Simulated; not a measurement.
Entries from a set of simulations; values are calculated unless marked as measured.

## Relaxing HfO2, the end x = 0 of the tetragonal HfO2-TiO2 line (96 atoms)

The cell holds 96 atoms: 32 Hf and 64 O. Cell: a = 10.195 Å, b = 10.195 Å, c = 10.529 Å, α = 90.0°, β = 89.9°, γ = 90.0°. It derives from HfO2 (tetragonal HfO2-TiO2), repeated 2×2×2. tetragonal HfO2-TiO2: 96 atoms, 0 of 32 Hf sites given to Ti at random, cell and internal coordinates interpolated linearly between the end members (Vegard's rule), displaced by a Gaussian of 0.02 Å. Lattice constants are starting values near those of PBE; then relaxed.

| Quantity | Value |
| --- | --- |
| method | Kohn-Sham DFT, PBE, PAW (set soft_2), plane waves (and 3 further levels or steps) |
| program | unnamed code |
| settings of one run | cutoff 420 eV, 2×2×2 k-mesh, Fermi-Dirac occupations, smearing width 0.025 eV, threads 11, repeats 1×1×1, PAW set soft 2 |
| cost | 8 runs, 91 s in all on 1 × NVIDIA H100 80GB HBM3 with 11 threads of AMD EPYC 7R13 (Zen 3), shared host (the runs of this entry) |
| notes | Between filled and empty levels lie 4.67 eV (on the run’s k-points); a semilocal functional tends to put such gaps too low. The host structure and its lattice constant were typed by rule, without a check against the phase diagram. No spin–orbit coupling is included, so levels derived from the heavy atoms are approximate. |
| energy change in the relaxation | -10.2 meV/atom |
| r.m.s. displacement | 0.045 Å |
| largest displacement | 0.086 Å |
| free energy per atom | -5620.5066 eV/atom |
| density | 10.22 g/cm³ |
| pressure | 0.001741 GPa |
| r.m.s. force component | 0.00072 eV/Å |
| spacing of highest filled and lowest empty level | 4.671 eV |
| wall time of the 8 DFT runs | 91 s |

Relaxation lowers the energy by 10.2 meV/atom and moves atoms by 0.045 Å r.m.s.; the r.m.s. force component goes from 0.37 to 7.2e-4 eV/Å. Displacements are taken in the final cell, so they leave out its strain. By the final cutoffs no bond was broken or made. The cell grew by 1.5 % in volume.

[Hosts, paths, dates, database ids (printed as entryN), source tags and the programs' standing remarks are cut or masked in the printed files.]
